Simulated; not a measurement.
## MoS2 (P6_3/mmc): zone-centre modes against carrier density

Aim: how far do free carriers move the optical modes of MoS2 (P6_3/mmc)?

Main program and level: unnamed code; DFT PBE+D3(BJ), scalar-relativistic, plane waves, PAW; PAW set soft_1.

The database entry behind the starting cell differs from later determinations by our own check (about 0.3 % long), so it need not match the best structure at ambient conditions.

### 1. Starting point

Symmetry: P6_3/mmc, No. 194, hexagonal system. The conventional cell has a = 3.169 Å, b = 3.169 Å, c = 12.324 Å, α = 90.00°, β = 90.00°, γ = 120.00°. S has 3 Mo at 2.41 Å nearest. Mo has 6 S at 2.41 Å nearest. Farther neighbours and most contacts between anions are not listed.

### 2. Bringing the structure to rest

Harmonic phonons are second derivatives at a point where the forces vanish, and they are wanted at zero stress, so atoms and cell are relaxed first.

input.yaml reads:

```yaml
crystal:
  lattice:
    - [3.169, 0.0, 0.0]
    - [-1.5845, 2.7444345046, 0.0]
    - [0.0, 0.0, 12.324]
  atoms:
    - { symbol: S, position: [0.33333333, 0.66666667, 0.623] }
    - { symbol: S, position: [0.66666667, 0.33333333, 0.123] }
    - { symbol: S, position: [0.33333333, 0.66666667, 0.877] }
    - { symbol: S, position: [0.66666667, 0.33333333, 0.377] }
    - { symbol: Mo, position: [0.33333333, 0.66666667, 0.25] }
    - { symbol: Mo, position: [0.66666667, 0.33333333, 0.75] }
kpoints:
  mp_grid: { grid: [12, 12, 4] }
hamiltonian:
  xc: pbe
  dispersion: d3bj
  pseudopotentials: { kind: paw, paw: { folder: soft_1 } }
scf:
  occupations: { method: gaussian, width: 0.02 }
output:
  forces: true
  stress: true
  eigenvalues: true
relax:
  adjacent_minimum: "off"
  f_tol: 0.005
  max_steps: 80
  cell: { stress_tol: 0.05 }
```

Command:

```bash
$ dft run input.yaml --threads 4 --pin off --max-ram 16384MiB --backend cpu --events-out ev --progress --plain --runs-dir out
```

Numbers of over 12 decimals in the logs are rounded to 6 here.

What it wrote:

```text
Engine: dft, aarch64-unknown-linux-gnu
Pseudopotentials: kind: paw
Pseudopotential: S, paw, valence charge 6, recommended cutoff 420 eV (normal), soft_1/S.paw
Pseudopotential: Mo, paw, valence charge 14, recommended cutoff 420 eV (normal), soft_1/Mo.paw
Functional definition: PBE
  parameter kappa = 0.804
  parameter beta = 0.066725
  exchange = pbe_x(kappa = kappa, mu = beta*pi^2/3)
  correlation = pbe_c(beta = beta)
Crystal: 6 atoms, lattice volume = 107.183 Å³
Basis set: ecut = 420 eV, 2081 PW (Γ), exchange–correlation on 48×48×180 points (8 copies of the dense FFT grid, shifted against one another)
Bands: 32, of which v1, the nominal top of the filled ones, is band 26 counted from 1 (25 counted from 0)
Symmetry: 24 space group operations
Space group: P63/mmc (ITA 194), of the structure as read, at distance tolerance 4.8e-5 Å
k-points: 57 of 576
Non-local potential: S, projectors of the file, l = 0: 2, l = 1: 2, l = 2: 1
Non-local potential: Mo, projectors of the file, l = 0: 3, l = 1: 2, l = 2: 2, l = 3: 1
PAW form: soft (Blöchl's): semilocal exchange-correlation on the pseudo side does not see the compensation charge
PAW one-centre angular grid: S, 110 points (default); XC on 64 Gauss nodes
PAW one-centre angular grid: Mo, 590 points (default); XC on 64 Gauss nodes
Initial density: superposition of atomic densities (chi_scale 0.1, normalization cell, long waves kept (reshape's long-wave potential 0.07 eV rms))
Initial wavefunctions: pseudopotential atomic-orbital guess
Functional: x = pbe(κ = 0.804, μ = 0.219515), c = pbe(β = 0.066725)
SCF iter   1: F=—  HF=-13529.670769 eV  |F-HF|=—  |Δ(HF+E_count)|=         —  Δρ=6.10e-2  dr2=5.02e0  ethr=3.10e-3  ⟨swp⟩=8.8  Hψ=9625  notcnv=0
preconditioner: auto → Resta (q_TF=auto, 2.418 Å⁻¹)  ε∞=7.9  [insulator: Δε(μ)=0.762 eV  Ē_g=8.169 eV  σ=0.020 eV  W_gap=1.00  n_scr=26 (ndim 8)  ℏωp=21.5 eV  f_vac=0.001  D(μ)=0.00/eV (n_scr^D=0)  ε∞_Penn≈7.9]
SCF iter   2: F=—  HF=-13528.513602 eV  |F-HF|=—  |Δ(HF+E_count)|=    1.16e0  Δρ=3.14e-2  dr2=1.30e0  ethr=3.10e-3  ⟨swp⟩=2.3  Hψ=3378  notcnv=0  defer=84
SCF iter   3: F=—  HF=-13528.151445 eV  |F-HF|=—  |Δ(HF+E_count)|=   3.62e-1  Δρ=5.56e-3  dr2=4.72e-2  ethr=2.50e-3  ⟨swp⟩=2.3  Hψ=2913  notcnv=0  defer=84
SCF iter   4: F=—  HF=-13528.150122 eV  |F-HF|=—  |Δ(HF+E_count)|=   1.32e-3  Δρ=1.51e-3  dr2=3.96e-3  ethr=9.07e-5  ⟨swp⟩=2.2  Hψ=2914  notcnv=0  defer=83
SCF iter   5: F=—  HF=-13528.151764 eV  |F-HF|=—  |Δ(HF+E_count)|=   1.64e-3  Δρ=7.12e-4  dr2=7.98e-4  ethr=7.61e-6  ⟨swp⟩=2.5  Hψ=3671  notcnv=0  defer=83
SCF iter   6: F=—  HF=-13528.151854 eV  |F-HF|=—  |Δ(HF+E_count)|=   8.92e-5  Δρ=9.71e-5  dr2=1.41e-5  ethr=1.53e-6  ⟨swp⟩=2.3  Hψ=2937  notcnv=0  defer=83
SCF iter   7: F=—  HF=-13528.151899 eV  |F-HF|=—  |Δ(HF+E_count)|=   4.54e-5  Δρ=2.81e-5  dr2=8.79e-7  ethr=2.72e-8  ⟨swp⟩=2.1  Hψ=2864  notcnv=0  defer=83
SCF iter   8: F=-13528.151902 eV  HF=-13528.151902 eV  |F-HF|=4.98e-8  |Δ(HF+E_count)|=   3.10e-6  Δρ=4.39e-6  dr2=2.00e-8  ethr=1.92e-10  ⟨swp⟩=12.8  Hψ=10058  notcnv=0
SCF 1 converged in 8 iterations: F = -13528.151902 eV  dr2 = 2.00e-8
  greatest PAW one-centre occupation: 0.999 electrons in one spin orbital (limit 2), on the Mo atom at site 5 (counted from 0), in its partial waves of l = 0
relax step   1: F+E_penalty+E_count = -13528.15190209 eV  Δ(F+E_penalty+E_count) = +0.000e0 eV  max|allowed force component| = 6.148e-2 eV/Å  Δτ_max = 0.0000 Å  P = -1.903 GPa  Ω = 107.183 Å³  (8 SCF iters, dr2 threshold 1.00e-7 eV, accepted)
Crystal: 6 atoms, lattice volume = 100.739 Å³
Basis set: ecut = 420 eV, 1971 PW (Γ), exchange–correlation on 48×48×180 points (8 copies of the dense FFT grid, shifted against one another)
Initial density: handed on by an earlier stage of this run
Initial wavefunctions: those handed on with the density
iter 1 solved again at ethr=9.69e-5 eV; its pass at ethr=3.10e-3 eV (dr2=5.04e-2 eV) is discarded
SCF iter   1: F=—  HF=-13528.153175 eV  |F-HF|=—  |Δ(HF+E_count)|=         —  Δρ=5.82e-3  dr2=5.07e-2  ethr=9.69e-5  ⟨swp⟩=2.1  Hψ=11246  notcnv=0
preconditioner: auto → Resta (q_TF=auto, 2.444 Å⁻¹)  ε∞=8.9  [insulator: Δε(μ)=0.685 eV  Ē_g=7.895 eV  σ=0.020 eV  W_gap=1.00  n_scr=26 (ndim 8)  ℏωp=22.2 eV  f_vac=0.002  D(μ)=0.00/eV (n_scr^D=0)  ε∞_Penn≈8.9]
SCF iter   2: F=—  HF=-13528.143709 eV  |F-HF|=—  |Δ(HF+E_count)|=   9.47e-3  Δρ=3.38e-3  dr2=1.84e-2  ethr=9.69e-5  ⟨swp⟩=1.9  Hψ=2043  notcnv=0
SCF iter   3: F=—  HF=-13528.141281 eV  |F-HF|=—  |Δ(HF+E_count)|=   2.43e-3  Δρ=1.08e-3  dr2=1.47e-3  ethr=3.53e-5  ⟨swp⟩=3.0  Hψ=3611  notcnv=0
SCF iter   4: F=—  HF=-13528.141274 eV  |F-HF|=—  |Δ(HF+E_count)|=   7.06e-6  Δρ=4.64e-4  dr2=5.40e-4  ethr=2.83e-6  ⟨swp⟩=2.4  Hψ=3033  notcnv=0
SCF iter   5: F=—  HF=-13528.141233 eV  |F-HF|=—  |Δ(HF+E_count)|=   4.16e-5  Δρ=2.81e-4  dr2=2.11e-4  ethr=1.04e-6  ⟨swp⟩=2.1  Hψ=2316  notcnv=0
SCF iter   6: F=—  HF=-13528.141190 eV  |F-HF|=—  |Δ(HF+E_count)|=   4.29e-5  Δρ=6.25e-5  dr2=1.14e-5  ethr=4.06e-7  ⟨swp⟩=2.1  Hψ=2610  notcnv=0
SCF iter   7: F=-13528.141188 eV  HF=-13528.141188 eV  |F-HF|=1.29e-7  |Δ(HF+E_count)|=   1.97e-6  Δρ=8.55e-6  dr2=2.06e-7  ethr=1.15e-9  ⟨swp⟩=6.3  Hψ=10053  notcnv=0
the search or the solves at the SCF's close seem to have found levels that the self-consistency loop had missed (the run counts 1). By its estimate they hold under 1e-12 electrons; where the run keeps them, the occupations were computed again with them
SCF 2 converged in 7 iterations: F = -13528.141188 eV  dr2 = 2.06e-7
relax step   2: F+E_penalty+E_count = -13528.14118761 eV  Δ(F+E_penalty+E_count) = +1.071e-2 eV  max|allowed force component| = 2.116e-1 eV/Å  Δτ_max = 0.0670 Å  P = +1.353 GPa  Ω = 100.739 Å³  energy of the carried Pulay correction = +1.214e-3 eV  (7 SCF iters, dr2 threshold 6.00e-7 eV, rejected (line search))
Crystal: 6 atoms, lattice volume = 104.425 Å³
Basis set: ecut = 420 eV, 2009 PW (Γ), exchange–correlation on 48×48×180 points (8 copies of the dense FFT grid, shifted against one another)
iter 1 solved again at ethr=3.84e-5 eV; its pass at ethr=3.10e-3 eV (dr2=2.00e-2 eV) is discarded
SCF iter   1: F=—  HF=-13528.171740 eV  |F-HF|=—  |Δ(HF+E_count)|=         —  Δρ=3.50e-3  dr2=1.96e-2  ethr=3.84e-5  ⟨swp⟩=2.2  Hψ=10955  notcnv=0
preconditioner: auto → Resta (q_TF=auto, 2.429 Å⁻¹)  ε∞=8.8  [insulator: Δε(μ)=0.830 eV  Ē_g=7.813 eV  σ=0.020 eV  W_gap=1.00  n_scr=26 (ndim 8)  ℏωp=21.8 eV  f_vac=0.013  D(μ)=0.00/eV (n_scr^D=0)  ε∞_Penn≈8.8]
SCF iter   2: F=—  HF=-13528.168176 eV  |F-HF|=—  |Δ(HF+E_count)|=   3.56e-3  Δρ=1.97e-3  dr2=6.04e-3  ethr=3.78e-5  ⟨swp⟩=1.9  Hψ=2232  notcnv=0
SCF iter   3: F=—  HF=-13528.167130 eV  |F-HF|=—  |Δ(HF+E_count)|=   1.05e-3  Δρ=6.18e-4  dr2=8.33e-4  ethr=1.16e-5  ⟨swp⟩=2.1  Hψ=3019  notcnv=0
SCF iter   4: F=—  HF=-13528.167085 eV  |F-HF|=—  |Δ(HF+E_count)|=   4.48e-5  Δρ=3.23e-4  dr2=1.59e-4  ethr=1.60e-6  ⟨swp⟩=2.1  Hψ=2599  notcnv=0
SCF iter   5: F=—  HF=-13528.167123 eV  |F-HF|=—  |Δ(HF+E_count)|=   3.82e-5  Δρ=7.71e-5  dr2=1.60e-5  ethr=3.07e-7  ⟨swp⟩=2.0  Hψ=2628  notcnv=0
SCF iter   6: F=—  HF=-13528.167136 eV  |F-HF|=—  |Δ(HF+E_count)|=   1.27e-5  Δρ=2.21e-5  dr2=1.12e-6  ethr=3.08e-8  ⟨swp⟩=2.0  Hψ=2804  notcnv=0
SCF iter   7: F=—  HF=-13528.167136 eV  |F-HF|=—  |Δ(HF+E_count)|=   5.97e-7  Δρ=6.77e-6  dr2=5.45e-8  ethr=2.16e-9  ⟨swp⟩=2.2  Hψ=2971  notcnv=0
SCF iter   8: F=—  HF=-13528.167136 eV  |F-HF|=—  |Δ(HF+E_count)|=   7.96e-8  Δρ=1.06e-6  dr2=1.82e-9  ethr=1.05e-10  ⟨swp⟩=2.1  Hψ=2830  notcnv=0
SCF iter   9: F=—  HF=-13528.167136 eV  |F-HF|=—  |Δ(HF+E_count)|=   3.70e-9  Δρ=3.38e-7  dr2=1.24e-10  ethr=3.51e-12  ⟨swp⟩=2.7  Hψ=3372  notcnv=0
SCF iter  10: F=-13528.167136 eV  HF=-13528.167136 eV  |F-HF|=9.09e-12  |Δ(HF+E_count)|=  4.55e-11  Δρ=9.87e-8  dr2=1.09e-11  ethr=1.00e-12  ⟨swp⟩=5.4  Hψ=7081  notcnv=0
SCF 3 converged in 10 iterations: F = -13528.167136 eV  dr2 = 1.09e-11
relax step   3: F+E_penalty+E_count = -13528.16713632 eV  Δ(F+E_penalty+E_count) = -1.523e-2 eV  max|allowed force component| = 5.425e-2 eV/Å  Δτ_max = 0.0263 Å  P = -0.457 GPa  Ω = 104.425 Å³  energy of the carried Pulay correction = +5.105e-4 eV  (10 SCF iters, accepted)
[...]
relax step   4: F+E_penalty+E_count = -13528.16802503 eV  Δ(F+E_penalty+E_count) = -8.887e-4 eV  max|allowed force component| = 2.106e-2 eV/Å  Δτ_max = 0.0066 Å  P = -0.051 GPa  Ω = 103.764 Å³  energy of the carried Pulay correction = +6.349e-4 eV  (6 SCF iters, dr2 threshold 6.00e-7 eV, accepted)
[...]
relax step   5: F+E_penalty+E_count = -13528.16806605 eV  Δ(F+E_penalty+E_count) = -4.102e-5 eV  max|allowed force component| = 2.349e-3 eV/Å  Δτ_max = 0.0020 Å  P = +0.018 GPa  Ω = 103.848 Å³  energy of the carried Pulay correction = +6.190e-4 eV  (6 SCF iters, dr2 threshold 6.00e-8 eV, accepted)
Basis set: ecut = 420 eV, 2009 PW (Γ), exchange–correlation on 48×48×162 points (8 copies of the dense FFT grid, shifted against one another)
Initial wavefunctions: pseudopotential atomic-orbital guess (no wavefunctions were taken with the density)
iter 1 solved again at ethr=9.42e-7 eV; its pass at ethr=3.10e-3 eV (dr2=4.90e-4 eV) is discarded
SCF iter   1: F=—  HF=-13528.167452 eV  |F-HF|=—  |Δ(HF+E_count)|=         —  Δρ=4.54e-5  dr2=3.41e-7  ethr=9.42e-7  ⟨swp⟩=3.7  Hψ=14594  notcnv=0
eigensolver tolerance schedule: the retry pair's looser diagonalisation over-reported the residual by 1436.42 of it (diagonalisation noise at 0.78 of the residual, at the tolerance the schedule requests for it); recorded, not acted on — ethr = c·dr2/N_el stays at c = 1.0e-1
preconditioner: auto → Resta (q_TF=auto, 2.431 Å⁻¹)  ε∞=8.8  [insulator: Δε(μ)=0.785 eV  Ē_g=7.833 eV  σ=0.020 eV  W_gap=1.00  n_scr=26 (ndim 8)  ℏωp=21.9 eV  f_vac=0.009  D(μ)=0.00/eV (n_scr^D=0)  ε∞_Penn≈8.8]
SCF iter   2: F=—  HF=-13528.167457 eV  |F-HF|=—  |Δ(HF+E_count)|=   5.31e-6  Δρ=2.33e-5  dr2=7.73e-8  ethr=6.56e-10  ⟨swp⟩=3.2  Hψ=4003  notcnv=0
SCF iter   3: F=—  HF=-13528.167457 eV  |F-HF|=—  |Δ(HF+E_count)|=   1.33e-7  Δρ=2.74e-6  dr2=1.76e-9  ethr=1.49e-10  ⟨swp⟩=2.2  Hψ=3280  notcnv=0
SCF iter   4: F=—  HF=-13528.167457 eV  |F-HF|=—  |Δ(HF+E_count)|=   2.24e-9  Δρ=5.01e-7  dr2=2.04e-10  ethr=3.39e-12  ⟨swp⟩=2.0  Hψ=3277  notcnv=0
iter 5 did not close the SCF: its close was put off for the readings that it lacked (scf_convergence_deferred on its scf_iter line)
SCF iter   5: F=-13528.167457 eV  HF=-13528.167457 eV  |F-HF|=1.82e-12  |Δ(HF+E_count)|=  9.09e-12  Δρ=5.64e-8  dr2=3.23e-12  ethr=1.00e-12  ⟨swp⟩=2.4  Hψ=2757  notcnv=0
SCF iter   6: F=-13528.167457 eV  HF=-13528.167457 eV  |F-HF|=0.00e0  |Δ(HF+E_count)|=  1.82e-12  Δρ=1.27e-8  dr2=2.32e-13  ethr=1.00e-12  ⟨swp⟩=3.2  Hψ=6246  notcnv=0
SCF 6 converged in 6 iterations: F = -13528.167457 eV  dr2 = 2.32e-13
relax step   6: F+E_penalty+E_count = -13528.16745701 eV  Δ(F+E_penalty+E_count) = +6.090e-4 eV  max|allowed force component| = 2.475e-3 eV/Å  Δτ_max = 0.0000 Å  P = +0.018 GPa  Ω = 103.848 Å³  stress off target by 1.85e-2 GPa  SCF on the basis re-selected at this cell (its energy is not comparable with the rows above)  (6 SCF iters)
basis re-selected at this cell: Δ(F+E_penalty+E_count) = +6.090e-4 eV, ΔP = +0.000 GPa vs the last step (what re-selecting the basis moved, of the pressure what is left beyond the Pulay correction that the steps carried, after the strain that the cell walked since its last selection, with what the two solves' SCF thresholds leave and, on support functions, any second-order correction that the steps lacked; it is no measure of the basis error at this ecutwfc). The dense FFT grid was sized anew with the basis: this SCF ran on 24×24×81 points, the steps before it on 24×24×90, so part of this shift can come from that change (see relax.cell in the input reference). [rest of the remark cut]
SCF converged after 6 iterations
Free energy (F): -13528.167457 eV
Harris-Foulkes:  -13528.167457 eV  (|F-HF|=0.00e0)
Internal energy: -13528.167457 eV  (E = F + TS)
E sigma→0 (E₀):  -13528.167457 eV
Fermi energy:    11.856809 eV
--- Per-component energies (eV) ---
  E_band       = -287.025904
  E_kinetic    = 1270.824958
  E_local      = -3753.072633  (includes V_loc(G=0)·N_el)
  E_nonlocal   = 433.920849
  E_hartree    = 1445.660924
  E_xc         = -709.880994
  E_vxc        = -772.844252  (∫ρ·V_xc dr)
  E_paw        = -8857.325206  (= ΣΔE_a)
  E_vpaw       = -357.176779  (= ΣTr[D̂ρ^β])
  E_aug_tail   = 0.000091  (compensation charges beyond the density's cutoff)
  E_ewald      = -3355.669807
  E_disp       = -2.625639  (pairwise vdW)
  E_smearing   = -0.000000  (= −TS)
  E_closure    = 0.000000  (closes the sum)
  Σ components = -13528.167457   (vs F -13528.167457, Δ=0.00e0)
--- Forces (eV/Å), atoms counted from 1 ---
  atom   1  S      0.00000000     0.00000000    -0.00247468
  atom   2  S     -0.00000000    -0.00000000    -0.00247468
  atom   3  S      0.00000000     0.00000000     0.00247468
  atom   4  S      0.00000000    -0.00000000     0.00247468
  atom   5  Mo     0.00000000    -0.00000000    -0.00000000
  atom   6  Mo     0.00000000     0.00000000     0.00000000
  max |Σ_I F_I| component: 2.31e-18 eV/Å
--- Stress (GPa, compression-positive) ---
        0.018476       0.000000       0.000000
        0.000000       0.018476       0.000000
        0.000000       0.000000       0.016665
  P = ⅓ Tr σ = 0.0179 GPa (0.179 kbar)
--- Band table (eV; the first three rows and the last of 57) ---
  k-point 0: bands = [... 22 lower, 9.3020, 10.1799, 10.3571, 11.4645, 13.5459, 13.5459, 13.5814, 13.5814, ... 2 higher]
  k-point 1: bands = [... 22 lower, 9.2931, 9.5589, 10.8282, 11.4011, 13.5457, 13.5457, 13.5649, 13.5649, ... 2 higher]
  k-point 2: bands = [... 22 lower, 9.2716, 9.2716, 11.1978, 11.1978, 13.5495, 13.5495, 13.5495, 13.5495, ... 2 higher]
  k-point 56: bands = [... 22 lower, 8.4942, 8.4942, 10.7063, 10.7063, 12.5238, 12.5238, 13.6796, 13.6796, ... 2 higher]
--- Relaxed structure (5 steps of the walk, 4 accepted, 1 SCFs on fresh bases) ---
  F+E_penalty+E_count = -13528.16745701 eV   max|allowed force component| = 2.475e-3 eV/Å   (the final SCF, on the basis selected at the relaxed cell)
  cell:  # Å, volume = 103.8482 Å³
    - [3.149230, 0.0, 0.0]
    - [-1.574615, 2.727314, 0]
    - [0.0, 0, 12.090917]
  atoms:
    - { symbol: S, position: [0.333333, 0.666667, 0.620500] }
    - { symbol: S, position: [0.666667, 0.333333, 0.120500] }
    - { symbol: S, position: [0.333333, 0.666667, 0.879500] }
    - { symbol: S, position: [0.666667, 0.333333, 0.379500] }
    - { symbol: Mo, position: [0.333333, 0.666667, 0.250000] }
    - { symbol: Mo, position: [0.666667, 0.333333, 0.75] }
```

Elapsed: 17 s, on 4 threads of Arm Neoverse V2, shared host; peak memory 0.51 GiB.

Step by step:

```
step  energy less that of the first step (eV)  largest force component (eV/Å)  pressure (GPa)  volume (Å³)
   1                                   0.0000                          0.0615           -1.90       107.18
   2                                   0.0107                          0.2116            1.35       100.74
   3                                  -0.0152                          0.0542           -0.46       104.43
   4                                  -0.0161                          0.0211           -0.05       103.76
   5                                  -0.0162                          0.0023            0.02       103.85
  6*                                  -0.0156                          0.0025            0.02       103.85
```

Relaxation steps marked * repeat the geometry before them on a plane-wave basis chosen anew for their cell, so energy and pressure can jump there. Relaxation step 2 was tried and not accepted.

Forces are held to the 24 operations that the run works with; a distortion that breaks them can't arise in this run.

```
conventional cell, symmetrised  before   after  change
                         a (Å)   3.169   3.149  -0.6 %
                         b (Å)   3.169   3.149  -0.6 %
                         c (Å)  12.324  12.091  -1.9 %
              volume (Å³/atom)   17.86   17.31  -3.1 %
```

The atoms that moved most (Å, as changes of fractional coordinates times the final cell):

```
atom     dx     dy      dz  length
  S1  0.000  0.000  -0.030   0.030
  S2  0.000  0.000  -0.030   0.030
  S4  0.000  0.000   0.030   0.030
  S3  0.000  0.000   0.030   0.030
```

Final coordinates:

```cif
data_structure
_symmetry_space_group_name_H-M 'P 1'
_symmetry_Int_Tables_number 1
_cell_length_a 3.1492
_cell_length_b 3.1492
_cell_length_c 12.0909
_cell_angle_alpha 90.000
_cell_angle_beta 90.000
_cell_angle_gamma 120.000
_cell_volume 103.85
loop_
_atom_site_label
_atom_site_type_symbol
_atom_site_fract_x
_atom_site_fract_y
_atom_site_fract_z
_atom_site_occupancy
S1 S 0.33333 0.66667 0.62050 1
S2 S 0.66667 0.33333 0.12050 1
S3 S 0.33333 0.66667 0.87950 1
S4 S 0.66667 0.33333 0.37950 1
Mo5 Mo 0.33333 0.66667 0.25000 1
Mo6 Mo 0.66667 0.33333 0.75000 1
```

Numbers from this step:

* pressure: 0.01787 GPa
* gap on the k-mesh: 0.7855 eV
* volume per atom: 17.31 Å³

In this step the volume went from 17.86 to 17.31 Å³/atom.

### 3. Tight relaxation

Phonons need small forces and stress, so the relaxation is finished with tight tolerances on 12×12×4 k points.

input.yaml, the sections that differ from step 2:

```yaml
crystal:
  lattice:
    - [3.1492304683, 0.0, 0.0]
    - [-1.5746152342, 2.7273135879, 0.0]
    - [0.0, 0.0, 12.0909172691]
  atoms:
    - { symbol: S, position: [0.3333333333, 0.6666666667, 0.6205004614] }
    - { symbol: S, position: [0.6666666667, 0.3333333333, 0.1205004614] }
    - { symbol: S, position: [0.3333333333, 0.6666666667, 0.8794995386] }
    - { symbol: S, position: [0.6666666667, 0.3333333333, 0.3794995386] }
    - { symbol: Mo, position: [0.3333333333, 0.6666666667, 0.25] }
    - { symbol: Mo, position: [0.6666666667, 0.3333333333, 0.75] }
scf:
  occupations: { method: fixed }
relax:
  adjacent_minimum: "off"
  f_tol: 0.001
  max_steps: 60
  cell: { stress_tol: 0.01 }
# kpoints, hamiltonian, output: as in step 2
```

What it wrote:

```text
[...]
Crystal: 6 atoms, lattice volume = 103.848 Å³
Basis set: ecut = 420 eV, 2009 PW (Γ), exchange–correlation on 48×48×162 points (8 copies of the dense FFT grid, shifted against one another)
Bands: 32, of which v1, the nominal top of the filled ones, is band 26 counted from 1 (25 counted from 0)
Symmetry: 24 space group operations
[...]
k-points: 57 of 576
[...]
cell:  # Å, volume = 103.8474 Å³
    - [3.149378, 2.8868882010976348e-11, 0]
    - [-1.574689, 2.727442, 0]
    - [0, 0, 12.089694]
  atoms:
    - { symbol: S, position: [0.333333, 0.666667, 0.620483] }
    - { symbol: S, position: [0.666667, 0.333333, 0.120483] }
    - { symbol: S, position: [0.333333, 0.666667, 0.879517] }
    - { symbol: S, position: [0.666667, 0.333333, 0.379517] }
    - { symbol: Mo, position: [0.333333, 0.666667, 0.250000] }
    - { symbol: Mo, position: [0.666667, 0.333333, 0.750000] }
[key lines of the parts left out:]
SCF converged after 10 iterations
Free energy (F): -13528.167459 eV
Fermi energy:    11.465189 eV
P = ⅓ Tr σ = -0.0001 GPa (-0.001 kbar)
```

Run time: 11 s. Hardware: 4 threads; peak memory 0.49 GiB; 42 s of CPU time.

Little changed from the start: no atom moved by 0.005 Å and no cell edge by 0.1 %.

This step gave:

```
pressure          : -1.50e-4 GPa
gap on the k-mesh : 0.7848 eV
```

The largest force component left is 0.17 meV/Å and the pressure is 0.000 GPa, within the tolerances set. The cell now holds 17.31 Å³/atom.

(Part 1 of 2 ends here.)

[Logs are printed without paths, hosts, clocks, repeated set-up lines and the standing remarks that a program may print on its own settings, such as how far it seeks lower states.]

[Hosts, paths, dates, database ids (printed as entryN), source tags and the programs' standing remarks are cut or masked in the printed files.]
